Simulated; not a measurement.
Records of electronic-structure calculations. Some values are withheld and marked by numbers in brackets.

```
Al wire along [110], 17 atoms a period: bands along the axis
1.0
    14.88000    0.00000    0.00000
     0.00000   15.37000    0.00000
     0.00000    0.00000    2.70108
Al
17
Direct
  0.21745 0.32143 0.00000
  0.22503 0.50000 0.00000
  0.50000 0.30244 0.00000
  0.50000 0.50000 0.00000
  0.78255 0.32143 0.00000
  0.77497 0.50000 0.00000
  0.35220 0.22718 0.50000
  0.36585 0.40646 0.50000
  0.36585 0.59354 0.50000
  0.35220 0.77282 0.50000
  0.64780 0.22718 0.50000
  0.63415 0.40646 0.50000
  0.63415 0.59354 0.50000
  0.64780 0.77282 0.50000
  0.21745 0.67857 0.00000
  0.50000 0.69756 0.00000
  0.78255 0.67857 0.00000
# method: DFT PBE, plane waves, PAW; relaxation of a wire's period; PAW set soft_1 (and 1 further level or step)
# program: unnamed code
# settings of one run: cutoff 420 eV, 1×1×29 k-mesh, Fermi-Dirac occupations, smearing width 0.05 eV, PAW set soft 1
# cost: 2 runs, 74 s in all on 4 threads of Arm Neoverse V2, shared host (the runs of this entry)
# notes: Values taken over the cell’s volume include its vacuum.
# cell length, PBE: 2.701 Å
# ballistic conductance by band crossings, a lower bound, PBE: [1]
```

Fill in the bracketed values.

[1] ballistic conductance by band crossings, a lower bound, PBE (Al wire along [110], 17 atoms a period): 18 G₀. Under PBE the cell's length is 2.70 Å, and the bands cross the Fermi level 18 times between Γ and Z, which gives a perfect wire at least 18 G₀ (opposite crossings within one step of the path cancel in such a count).

[Logs are printed without paths, hosts, clocks, repeated set-up lines and the standing remarks that a program may print on its own settings, such as how far it seeks lower states.]

[Hosts, paths, dates, database ids (printed as entryN), source tags and the programs' standing remarks are cut or masked in the printed files.]
